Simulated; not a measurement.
## Ti2NO2 MXene bilayer (AA) in a perpendicular field

Aim: how the Ti2NO2 MXene bilayer (AA) screens a field along its normal, and what the field does to its bands. A positive field points along +c.

Calculated with an electronic-structure code; plane-wave DFT, PBE-D3(BJ), built-in PAW, in the first sound run; inputs show where later runs differ.

**1. Starting point**

The cell holds 10 atoms: 4 O, 4 Ti and 2 N. Its edges and angles: a = 3.029 Å, b = 3.029 Å, c = 55.632 Å, α = 90.0°, β = 90.0°, γ = 120.0°. Regions: layer 1: Ti2NO2 MXene, 5 atoms (2 O, 2 Ti and 1 N); layer 2: Ti2NO2 MXene, 5 atoms (2 O, 2 Ti and 1 N). Vacuum lies along c.

**2. Relaxation**

The starting cell is a guess, so the in-plane lattice and the atoms are relaxed first, with the slab cut off from its images along the normal.

File input.yaml:

```yaml
crystal:
  lattice:
    - [3.02874, 0.0, 0.0]
    - [-1.51437, 2.6229657815, 0.0]
    - [0.0, 0.0, 55.6316826707]
  atoms:
    - { symbol: O, position: [0.3333333333, 0.6666666667, 0.3891667295] }
    - { symbol: Ti, position: [0.6666666667, 0.3333333333, 0.4100695766], spin: 1.0 }
    - { symbol: "N", position: [0.0, 0.0, 0.4315512225] }
    - { symbol: Ti, position: [0.3333333333, 0.6666666667, 0.4530328685], spin: 1.0 }
    - { symbol: O, position: [0.6666666667, 0.3333333333, 0.4739357156] }
    - { symbol: O, position: [0.3333333333, 0.6666666667, 0.5260642844] }
    - { symbol: Ti, position: [0.6666666667, 0.3333333333, 0.5469671315], spin: 1.0 }
    - { symbol: "N", position: [0.0, 0.0, 0.5684487775] }
    - { symbol: Ti, position: [0.3333333333, 0.6666666667, 0.5899304234], spin: 1.0 }
    - { symbol: O, position: [0.6666666667, 0.3333333333, 0.6108332705] }
  periodic: [true, true, false]
magnetization:
  spin_polarized: true
kpoints:
  mp_grid: { grid: [12, 12, 1] }
hamiltonian:
  xc: pbe
  dispersion: d3bj
scf:
  occupations: { method: fermi_dirac, width: 0.05 }
  convergence: { dr2_threshold: 1.0e-09 }
relax:
  f_tol: 0.004
  max_steps: 90
  cell: {}
output:
  write_potential: true
  write_density: true
  volumetric_format: npy
```

On the command line:

```sh
> dft run input.yaml --threads 4 --pin off --max-ram 12288MiB --backend cpu --events-out ev --progress --plain --runs-dir out
```

Numbers of over 12 decimals in the logs are rounded to 6 here.

The log of the run:

```text
Warning: relax.cell: scf.convergence.dr2_threshold = 1e-9 eV is looser than the 2.00519726773e-10 eV advised for a relaxation that steers and ends on the stress (1e-10 eV for each atom of the cell: 10, times the square of relax.cell.stress_2d_tol = 0.05 N/m over 22.3 Å (the atoms' height at the walk's start and 5 Å past either face), 2.239e-2 GPa, over a crystal's default 0.05). What an SCF threshold leaves in a stress goes as its square root, and in the free energy as the threshold itself, and one threshold admits the most on a small cell: [figures from the program's tests cut] Set scf.convergence.dr2_threshold to 2.00519726773e-10 eV or tighter. [rest of the remark cut]
Engine: dft, x86_64-unknown-linux-gnu
Pseudopotentials: kind: paw
Pseudopotential: O, paw, valence charge 6, recommended cutoff 420 eV (normal), O.paw
Pseudopotential: Ti, paw, valence charge 12, recommended cutoff 420 eV (normal), Ti.paw
Pseudopotential: N, paw, valence charge 5, recommended cutoff 420 eV (normal), N.paw
Functional definition: PBE
  parameter kappa = 0.804
  parameter beta = 0.066725
  exchange = pbe_x(kappa = kappa, mu = beta*pi^2/3)
  correlation = pbe_c(beta = beta)
Crystal: 10 atoms, lattice volume = 441.954 Å³
Basis set: ecut = 420 eV, 8513 PW (Γ), exchange–correlation on 48×48×750 points (8 copies of the dense FFT grid, shifted against one another)
Bands: 53, of which v1, the nominal top of the filled ones, is band 41 counted from 1 (40 counted from 0)
Symmetry: 12 space group operations
Space group: P-3m1 (ITA 164), of the structure as read, at distance tolerance 7.6e-5 Å
Magnetic group: BNS 164.85 (UNI 1315), of the structure as read, at distance tolerance 7.6e-5 Å
k-points: 19 of 144
Non-local potential: O, projectors of the file, l = 0: 2, l = 1: 2, l = 2: 1
Non-local potential: Ti, projectors of the file, l = 0: 3, l = 1: 2, l = 2: 3, l = 3: 1
Non-local potential: N, projectors of the file, l = 0: 2, l = 1: 2, l = 2: 1
PAW form: soft (Blöchl's): semilocal exchange-correlation on the pseudo side does not see the compensation charge
PAW one-centre angular grid: O, 110 points (default); XC on 64 Gauss nodes
PAW one-centre angular grid: Ti, 590 points (default); XC on 64 Gauss nodes
PAW one-centre angular grid: N, 110 points (default); XC on 64 Gauss nodes
Initial density: superposition of atomic densities (neutral atoms: chi_scale 0, normalization atom)
Starting moments: Σ|m| = 4 μB on 4 of 10 sites
Initial wavefunctions: pseudopotential atomic-orbital guess
Functional: x = pbe(κ = 0.804, μ = 0.219515), c = pbe(β = 0.066725)
SCF iter   1: F=—  HF=-13062.695063 eV  |F-HF|=—  |Δ(HF+E_count)|=         —  Δρ=5.74e-2 (↑5.74e-2 ↓4.43e-2)  dr2=5.15e1  dr2_m=9.78e-1  M=1.299 μB ∫|m|=1.622 μB  β_m=0.30  ethr=3.10e-3  ⟨swp⟩=11.0  Hψ=11605  notcnv=0  defer=3
Mixer restart at iter 1: flushing history
preconditioner: auto → LDOS  [metal: Δε(μ)=0.006 eV  Ē_g=10.795 eV  σ=0.050 eV  W_gap=0.03  n_scr=36 (ndim 8)  ℏωp=12.5 eV  f_vac=0.723  D(μ)=3.40/eV (n_scr^D=20)]
spin=Collinear: LDOS preconditioning applied to the charge; magnetization (m = ρ↑ − ρ↓) channel mixes plain (no charge-response kernel on spin).
SCF iter   2: F=—  HF=-13053.474155 eV  |F-HF|=—  |Δ(HF+E_count)|=    9.22e0  Δρ=2.90e-2 (↑2.90e-2 ↓1.94e-2)  dr2=1.20e1  dr2_m=4.59e-1  M=1.185 μB ∫|m|=1.578 μB  β_m=0.42  ethr=3.10e-3  ⟨swp⟩=6.0  Hψ=6639  notcnv=0  defer=150
SCF iter   3: F=—  HF=-13051.086567 eV  |F-HF|=—  |Δ(HF+E_count)|=    2.39e0  Δρ=8.33e-3 (↑8.20e-3 ↓8.33e-3)  dr2=2.62e-1  dr2_m=1.05e-1  M=0.939 μB ∫|m|=1.308 μB  β_m=0.52  ethr=3.10e-3  ⟨swp⟩=5.1  Hψ=5772  notcnv=0  defer=142
SCF iter   4: F=—  HF=-13051.422122 eV  |F-HF|=—  |Δ(HF+E_count)|=         —  Δρ=7.41e-3 (↑7.41e-3 ↓5.24e-3)  dr2=9.49e-2  dr2_m=1.39e-1  M=0.306 μB ∫|m|=0.547 μB  β_m=0.52  ethr=3.20e-4  ⟨swp⟩=5.1  Hψ=4835  notcnv=0  defer=111
SCF iter   5: F=—  HF=-13051.404278 eV  |F-HF|=—  |Δ(HF+E_count)|=   1.78e-2  Δρ=3.32e-3 (↑3.32e-3 ↓2.81e-3)  dr2=6.98e-3  dr2_m=3.64e-2  M=0.203 μB ∫|m|=0.365 μB  β_m=0.76  ethr=1.16e-4  ⟨swp⟩=3.0  Hψ=3770  notcnv=0  defer=111
SCF iter   6: F=—  HF=-13051.408772 eV  |F-HF|=—  |Δ(HF+E_count)|=   4.49e-3  Δρ=1.19e-3 (↑3.87e-4 ↓1.19e-3)  dr2=8.34e-3  dr2_m=1.58e-3  M=0.059 μB ∫|m|=0.111 μB  β_m=0.74  ethr=8.51e-6  ⟨swp⟩=3.4  Hψ=5205  notcnv=0  defer=111
SCF iter   7: F=—  HF=-13051.407824 eV  |F-HF|=—  |Δ(HF+E_count)|=   9.48e-4  Δρ=2.31e-4 (↑2.31e-4 ↓2.03e-4)  dr2=1.59e-4  dr2_m=1.55e-4  M=0.020 μB ∫|m|=0.038 μB  β_m=0.81  ethr=8.51e-6  ⟨swp⟩=3.7  Hψ=5007  notcnv=0  defer=111
SCF iter   8: F=—  HF=-13051.408010 eV  |F-HF|=—  |Δ(HF+E_count)|=   1.85e-4  Δρ=5.85e-5 (↑5.85e-5 ↓5.14e-5)  dr2=1.93e-5  dr2_m=5.57e-6  M=0.003 μB ∫|m|=0.007 μB  β_m=0.82  ethr=1.94e-7  ⟨swp⟩=4.3  Hψ=5517  notcnv=0  defer=111
SCF iter   9: F=—  HF=-13051.408038 eV  |F-HF|=—  |Δ(HF+E_count)|=   2.88e-5  Δρ=1.44e-5 (↑1.44e-5 ↓1.04e-5)  dr2=1.71e-6  dr2_m=2.86e-7  M=-0.000 μB ∫|m|=0.001 μB  β_m=0.89  ethr=2.36e-8  ⟨swp⟩=3.1  Hψ=3910  notcnv=0  defer=111
SCF iter  10: F=—  HF=-13051.408040 eV  |F-HF|=—  |Δ(HF+E_count)|=   1.52e-6  Δρ=5.20e-6 (↑2.86e-6 ↓5.20e-6)  dr2=1.14e-7  dr2_m=4.06e-8  M=0.000 μB ∫|m|=0.001 μB  β_m=0.86  ethr=2.09e-9  ⟨swp⟩=3.5  Hψ=4564  notcnv=0  defer=111
SCF iter  11: F=—  HF=-13051.408040 eV  |F-HF|=—  |Δ(HF+E_count)|=   7.22e-8  Δρ=1.36e-6 (↑1.30e-6 ↓1.36e-6)  dr2=1.43e-8  dr2_m=4.42e-9  M=0.000 μB ∫|m|=0.000 μB  β_m=0.81  ethr=1.39e-10  ⟨swp⟩=3.3  Hψ=4470  notcnv=0  defer=111
SCF iter  12: F=—  HF=-13051.408040 eV  |F-HF|=—  |Δ(HF+E_count)|=   5.28e-9  Δρ=6.17e-7 (↑6.17e-7 ↓4.89e-7)  dr2=1.50e-9  dr2_m=9.65e-10  M=0.000 μB ∫|m|=0.000 μB  β_m=0.85  ethr=1.74e-11  ⟨swp⟩=3.3  Hψ=4356  notcnv=0  defer=111
SCF iter  13: F=—  HF=-13051.408040 eV  |F-HF|=—  |Δ(HF+E_count)|=   7.01e-9  Δρ=2.03e-7 (↑2.03e-7 ↓1.81e-7)  dr2=1.99e-10  dr2_m=1.04e-10  M=0.000 μB ∫|m|=0.000 μB  β_m=0.88  ethr=1.83e-12  ⟨swp⟩=3.6  Hψ=4666  notcnv=0  defer=111
SCF iter  14: F=-13051.408040 eV  HF=-13051.408040 eV  |F-HF|=3.49e-10  |Δ(HF+E_count)|=  2.18e-11  Δρ=6.39e-8 (↑5.30e-8 ↓6.39e-8)  dr2=2.13e-11  dr2_m=7.49e-12  M=0.000 μB ∫|m|=0.000 μB  ethr=1.00e-12  ⟨swp⟩=8.8  Hψ=14252  notcnv=0
[...]
relax step   9: F+E_penalty+E_count = -13053.22003616 eV  Δ(F+E_penalty+E_count) = -4.231e-4 eV  max|allowed force component| = 6.527e-3 eV/Å  Δτ_max = 0.0035 Å  P = -0.027 N/m  Ω = 427.909 Å³  energy of the carried Pulay correction = +3.514e-4 eV  fix = [c, alpha, beta]  reactions: c -0.000 N/m  (8 SCF iters, accepted)
relax step  10: F+E_penalty+E_count = -13053.22007610 eV  Δ(F+E_penalty+E_count) = -3.994e-5 eV  max|allowed force component| = 7.766e-4 eV/Å  Δτ_max = 0.0005 Å  P = -0.000 N/m  Ω = 427.870 Å³  energy of the carried Pulay correction = +3.877e-4 eV  fix = [c, alpha, beta]  reactions: c -0.000 N/m  (6 SCF iters, accepted)
iter 1 solved again at ethr=4.09e-7 eV; its pass at ethr=3.10e-3 eV (dr2=3.36e-4 eV) is discarded
SCF iter   1: F=—  HF=-13053.219759 eV  |F-HF|=—  |Δ(HF+E_count)|=         —  Δρ=1.92e-6 (↑1.92e-6 ↓1.87e-6)  dr2=2.24e-8  dr2_m=7.23e-11  M=0.000 μB ∫|m|=0.000 μB  β_m=0.65  ethr=4.09e-7  ⟨swp⟩=6.9  Hψ=21574  notcnv=0
eigensolver tolerance schedule: the retry pair's looser diagonalisation over-reported the residual by 14999.09 of it (diagonalisation noise at an unbounded share of the residual, at the tolerance the schedule requests for it); recorded, not acted on — ethr = c·dr2/N_el stays at c = 1.0e-1
spin=Collinear: LDOS preconditioning applied to the charge; magnetization (m = ρ↑ − ρ↓) channel mixes plain (no charge-response kernel on spin).
SCF iter   2: F=—  HF=-13053.219705 eV  |F-HF|=—  |Δ(HF+E_count)|=   5.35e-5  Δρ=1.13e-6 (↑1.12e-6 ↓1.13e-6)  dr2=1.41e-8  dr2_m=4.41e-11  M=0.000 μB ∫|m|=0.000 μB  β_m=0.41  ethr=2.73e-11  ⟨swp⟩=6.7  Hψ=8789  notcnv=0
SCF iter   3: F=—  HF=-13053.219705 eV  |F-HF|=—  |Δ(HF+E_count)|=   5.61e-9  Δρ=6.85e-7 (↑6.81e-7 ↓6.85e-7)  dr2=2.97e-9  dr2_m=3.90e-11  M=0.000 μB ∫|m|=0.000 μB  β_m=0.71  ethr=1.72e-11  ⟨swp⟩=2.8  Hψ=3112  notcnv=0
SCF iter   4: F=-13053.219705 eV  HF=-13053.219705 eV  |F-HF|=5.80e-10  |Δ(HF+E_count)|=   2.79e-9  Δρ=2.23e-7 (↑2.20e-7 ↓2.23e-7)  dr2=6.24e-10  dr2_m=4.38e-12  M=0.000 μB ∫|m|=0.000 μB  ethr=1.22e-12  ⟨swp⟩=15.5  Hψ=18168  notcnv=0
the starting moments were not kept: the SCF closed with an absolute magnetisation of 2.3e-5 μB, where they sum to 4 μB in size (4 sites). That is at most 0.1 of that sum. Measured as dr2_m measures the in/out step, that magnetisation stands 6.0e-11 eV from none, at or under the dr2_threshold of 1.0e-9 eV: it is no larger than a step whose dr2_m would equal this threshold.
SCF 11 converged in 4 iterations: F = -13053.219705 eV  dr2 = 6.24e-10
relax step  11: F+E_penalty+E_count = -13053.21970533 eV  Δ(F+E_penalty+E_count) = +3.708e-4 eV  max|allowed force component| = 7.754e-4 eV/Å  Δτ_max = 0.0000 Å  P = -0.005 N/m  Ω = 427.870 Å³  fix = [c, alpha, beta]  reactions: c -0.000 N/m  stress off target by 5.40e-3 N/m on what of the cell is left free  SCF on the basis re-selected at this cell (its energy is not comparable with the rows above)  (4 SCF iters)
basis re-selected at this cell: Δ(F+E_penalty+E_count) = +3.708e-4 eV, ΔP = -0.005 N/m vs the last step (what re-selecting the basis moved, of the pressure what is left beyond the Pulay correction that the steps carried, after the strain that the cell walked since its last selection, with what the two solves' SCF thresholds leave and, on support functions, any second-order correction that the steps lacked; it is no m [...]
WARN: The output density's exchange-correlation potential varies sharply where the density is thin. Do not read a vacuum level from v_tot or v_xc, or from such a field of the output density. On a cell that repeats whose density bears no net charge and no dipole along the vacuum's axis use v_es (v_loc + v_h of the components); under efield.dipole_correction with no amplitude use v_es + v_field, which holds any externa [...]
SCF converged after 4 iterations
Magnetization: 0.0000 μB (41.0000 up, 41.0000 down)
Absolute magnetization: 0.0000 μB (∫|ρ↑−ρ↓|, with the PAW one-centre terms)
Spin contamination: 0.0000 ħ² per cell (⟨S²⟩ above its minimum at these occupations)
Per-site moments (μB) at R_I (Å): [(2.8289054282889725e-7, 0.810462), (3.3631563425909733e-6, 0.810462), (-4.560151753007651e-7, 0.879672), (3.422286667250917e-6, 0.808329), (2.7424430646415574e-7, 0.808329), (2.742443064761419e-7, 0.808329), (3.422286667298294e-6, 0.808329), (-4.5601517528643446e-7, 0.879672), (3.3631563425249403e-6, 0.810462), (2.828905428541313e-7, 0.810462)]
Free energy (F): -13053.219705 eV
Harris-Foulkes:  -13053.219705 eV  (|F-HF|=5.80e-10)
Internal energy: -13053.164080 eV  (E = F + TS)
E sigma→0 (E₀):  -13053.191892 eV
Entropy (-TS):   -0.055626 eV (-5.563 meV/atom)
Fermi energy:    -5.764214 eV
--- Per-component energies (eV) ---
  E_band       = -2155.242979
  E_kinetic    = 2060.110818
  E_local      = -763165.339638  (includes V_loc(G=0)·N_el)
  E_nonlocal   = 300.908789
  E_hartree    = 380264.844413
  E_xc         = -812.327078
  E_vxc        = -1026.865795  (∫ρ·V_xc dr)
  E_paw        = -5070.369780  (= ΣΔE_a)
  E_vpaw       = -853.757949  (= ΣTr[D̂ρ^β])
  E_aug_tail   = 0.010578  (compensation charges beyond the density's cutoff)
  E_ewald      = 373371.748755
  E_disp       = -2.750936  (pairwise vdW)
  E_smearing   = -0.055626  (= −TS)
  E_closure    = -0.000000  (closes the sum)
  Σ components = -13053.219705   (vs F -13053.219705, Δ=0.00e0)
--- Forces (eV/Å), atoms counted from 1 ---
  atom   1  O     -0.00000000    -0.00000000    -0.00027028
  atom   2  Ti     0.00000000    -0.00000000     0.00049002
  atom   3  N      0.00000000     0.00000000     0.00010406
  atom   4  Ti     0.00000000     0.00000000    -0.00077536
  atom   5  O      0.00000000     0.00000000     0.00061965
  atom   6  O     -0.00000000    -0.00000000    -0.00061965
  atom   7  Ti    -0.00000000    -0.00000000     0.00077536
  atom   8  N     -0.00000000     0.00000000    -0.00010406
  atom   9  Ti     0.00000000     0.00000000    -0.00049002
  atom  10  O      0.00000000     0.00000000     0.00027028
  max |Σ_I F_I| component: 2.31e-17 eV/Å
--- 2D stress c σ (N/m, compression-positive) ---
       -0.005401       0.000000      -0.000000
        0.000000      -0.005401       0.000000
       -0.000000       0.000000      -0.000000
  P = ½ c Tr σ = -0.0054 N/m
--- Band table (eV; the first three rows and the last of 38) ---
  k-point 0 ↑: bands = [... 37 lower, -8.0652, -8.0410, -8.0410, -5.7447, -5.7447, -5.7345, -5.7345, -4.9877, ... 8 higher]
  k-point 1 ↑: bands = [... 37 lower, -8.3100, -8.2811, -8.1623, -5.6632, -5.6353, -5.4916, -5.4742, -5.1416, ... 8 higher]
  k-point 2 ↑: bands = [... 37 lower, -8.7386, -8.3460, -8.2125, -5.8393, -5.7611, -5.1057, -5.0824, -4.9106, ... 8 higher]
  k-point 18 ↓: bands = [... 37 lower, -9.6572, -9.4313, -9.4313, -5.1886, -5.1827, -4.7944, -4.7944, -4.7366, ... 8 higher]
  the weakly bound empty levels are not read free of the cell's end (no_gap_told)
--- Relaxed structure (9 steps of the walk, 9 accepted, 2 SCFs on fresh bases) ---
  F+E_penalty+E_count = -13053.21970533 eV   max|allowed force component| = 7.754e-4 eV/Å   (the final SCF, on the basis selected at the relaxed cell)
  cell:  # Å, volume = 427.8696 Å³
    - [2.980090, 0, 0]
    - [-1.490045, 2.580833, 0]
    - [0, 0, 55.6316826707]
  atoms:
    - { symbol: O, position: [0.333333, 0.666667, 0.399210] }
    - { symbol: Ti, position: [0.666667, 0.333333, 0.416263] }
    - { symbol: N, position: [1.5006692031613644e-17, 0, 0.438910] }
    - { symbol: Ti, position: [0.333333, 0.666667, 0.461590] }
    - { symbol: O, position: [0.666667, 0.333333, 0.478449] }
    - { symbol: O, position: [0.333333, 0.666667, 0.521551] }
    - { symbol: Ti, position: [0.666667, 0.333333, 0.538410] }
    - { symbol: N, position: [-1.5006692031613816e-17, 0, 0.561090] }
    - { symbol: Ti, position: [0.333333, 0.666667, 0.583737] }
    - { symbol: O, position: [0.666667, 0.333333, 0.600790] }
```

The job ended after 2.4 min (4 threads of Intel Xeon Platinum 8488C (Sapphire Rapids), shared host; peak memory 1.5 GiB; 9.1 min of CPU time).

The steps of the relaxation:

| step | energy less that of the first step (eV) | largest force component (eV/Å) | volume (Å³) |
| --- | --- | --- | --- |
| 1 | 0.0000 | 3.8340 | 441.95 |
| 2 | -1.6792 | 0.7249 | 431.58 |
| 3 | -1.7952 | 0.2275 | 425.50 |
| 4 | -1.8215 | 0.0884 | 427.18 |
| 5 | -1.8201 | 0.0613 | 429.03 |
| 6 | -1.8220 | 0.0042 | 428.25 |
| 7 | -1.8219 | 0.0019 | 428.29 |
| 8* | -1.8116 | 0.0023 | 428.29 |
| 9 | -1.8120 | 0.0065 | 427.91 |
| 10 | -1.8120 | 0.0008 | 427.87 |
| 11* | -1.8117 | 0.0008 | 427.87 |

Relaxation steps marked * repeat the geometry before them on a plane-wave basis chosen anew for their cell, so energy and pressure can jump there.

The run keeps the 12 symmetry operations that it works with, so distortions that break them were not tested.

| cell as run | before | after | change |
| --- | --- | --- | --- |
| a (Å) | 3.029 | 2.980 | -1.6 % |
| b (Å) | 3.029 | 2.980 | -1.6 % |

The atoms that moved most (Å, along periodic axes as changes of fractional coordinates times the final cell, across vacuum about the mean position):

| atom | dx | dy | dz | length |
| --- | --- | --- | --- | --- |
| O10 | 0.000 | 0.000 | -0.559 | 0.559 |
| O1 | 0.000 | 0.000 | 0.559 | 0.559 |
| Ti4 | 0.000 | 0.000 | 0.476 | 0.476 |
| Ti7 | 0.000 | 0.000 | -0.476 | 0.476 |
| N3 | 0.000 | 0.000 | 0.409 | 0.409 |
| N8 | 0.000 | 0.000 | -0.409 | 0.409 |
| Ti2 | 0.000 | 0.000 | 0.345 | 0.345 |
| Ti9 | 0.000 | 0.000 | -0.345 | 0.345 |

Final coordinates:

```cif
data_structure
_symmetry_space_group_name_H-M 'P 1'
_symmetry_Int_Tables_number 1
_cell_length_a 2.9801
_cell_length_b 2.9801
_cell_length_c 55.6317
_cell_angle_alpha 90.000
_cell_angle_beta 90.000
_cell_angle_gamma 120.000
_cell_volume 427.87
loop_
_atom_site_label
_atom_site_type_symbol
_atom_site_fract_x
_atom_site_fract_y
_atom_site_fract_z
_atom_site_occupancy
O1 O 0.33333 0.66667 0.39921 1
Ti2 Ti 0.66667 0.33333 0.41626 1
N3 N 0.00000 0.00000 0.43891 1
Ti4 Ti 0.33333 0.66667 0.46159 1
O5 O 0.66667 0.33333 0.47845 1
O6 O 0.33333 0.66667 0.52155 1
Ti7 Ti 0.66667 0.33333 0.53841 1
N8 N 0.00000 0.00000 0.56109 1
Ti9 Ti 0.33333 0.66667 0.58374 1
O10 O 0.66667 0.33333 0.60079 1
```

Numbers from this step:

| Item | Value |
| --- | --- |
| energy at zero smearing | -13053.1919 eV |

The lattice constant a goes from 3.029 to 2.980 Å.

(Continued in part 2 of 4.)

[Logs are printed without paths, hosts, clocks, repeated set-up lines and the standing remarks that a program may print on its own settings, such as how far it seeks lower states.]

[Hosts, paths, dates, database ids (printed as entryN), source tags and the programs' standing remarks are cut or masked in the printed files.]

[Maps of the electrostatic potential energy from the program leave out the sawtooth potential of an applied field or a dipole correction, so their vacuum need not be flat; planar profiles and work functions include it.]
